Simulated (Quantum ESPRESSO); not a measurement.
Records of electronic-structure calculations.

**The (001) face of hcp Ti (7-atom slab): surface electronic structure**

The cell holds 7 atoms: 7 Ti. Its edges and angles: a = 2.951 Å, b = 2.951 Å, c = 28.050 Å, α = 90.0°, β = 90.0°, γ = 60.0°. It derives from Ti. How the cell was made: stoichiometric; both faces alike; layers: 7.; then relaxed. Regions: L1, 1 atom (1 Ti); L2, 1 atom (1 Ti); L3, 1 atom (1 Ti); mid, 1 atom (1 Ti); rest, 3 atoms (3 Ti). Vacuum lies along c.

```
Ti
1.0
     2.95100    0.00000    0.00000
     1.47550    2.55564    0.00000
     0.00000    0.00000   28.04971
Ti
7
Direct
  0.00000 0.00000 0.74114
  0.66667 0.66667 0.66589
  0.00000 0.00000 0.58348
  0.66667 0.66667 0.50000
  0.00000 0.00000 0.41652
  0.66667 0.66667 0.33411
  0.00000 0.00000 0.25886
```

```yaml
method: DFT, PBEsol, plane waves, ultrasoft GBRV pseudopotentials, scalar-relativistic
program: Quantum ESPRESSO 7.5
settings_of_one_run: cutoff 544.2 eV, 18×18×1 k-mesh, fd occupations, smearing width 0.05 eV, gbrv-pbesol-1.5, 50 bands, spectral half width 0.05 eV, supercell matrix ([1, 0, 0], [0, 1, 0], [0, 0, 1]), primitive lattice ([2.951, 0.0, 0.0], [1.4755, 2.55564, 0.0], [0.0, 0.0, 28.049713]) Å, weights of the smooth orbitals' plane-wave coefficients, renormalised
work_function: 4.47 eV
states_held_at_the_top: 0.12 eV at K (49 % on each face); 0.12 eV at K (49 % on each face); -0.15 eV at Γ (46 % on each face)
```

The Fermi level of the (001) face of hcp Ti (7-atom slab) lies 4.47 eV below the vacuum. 3 levels of weight over 0.3 between −3.0 and 3.0 eV at the labelled points keep to the outer layers (over 36 % in the top region, under 6 % in the middle), as surface states do (in so thin a slab a quantum-well level with a node in the middle can look the same); of these the nearest to the zero is at 0.12 eV (K), an empty state that only inverse or two-photon photoemission would see.

Wall times in the study that this comes from, which may hold more runs than are used here (PBEsol, Ti, 7 atoms, cutoff 544.2 eV), on shared hosts:

| program | run | k-mesh | hardware | wall time |
| --- | --- | --- | --- | --- |
| Quantum ESPRESSO's pw.x | relaxation of atoms | 12×12×1 | 4 MPI ranks of Arm Neoverse V1 | 21 min |
| Quantum ESPRESSO's pw.x | SCF | 18×18×1 | 4 MPI ranks of Arm Neoverse V1 | 2.9 min |
| Quantum ESPRESSO's pp.x and average.x | post-processing | 18×18×1 | 1 thread of Arm Neoverse V1 | 1.6 s |
| Quantum ESPRESSO's pw.x | bands at fixed density | – | 4 MPI ranks of Arm Neoverse V1 | 1.8 min |

Each time is that of one step. Some steps read the files of earlier runs, which need not all be listed here.

[Logs are printed without paths, hosts, clocks, repeated set-up lines and the standing remarks that a program may print on its own settings, such as how far it seeks lower states.]

[Hosts, paths, dates, database ids (printed as entryN), source tags and the programs' standing remarks are cut or masked in the printed files.]

[Maps of the electrostatic potential energy from the unnamed code leave out the sawtooth potential of an applied field or a dipole correction, so their vacuum need not be flat; work functions include it.]
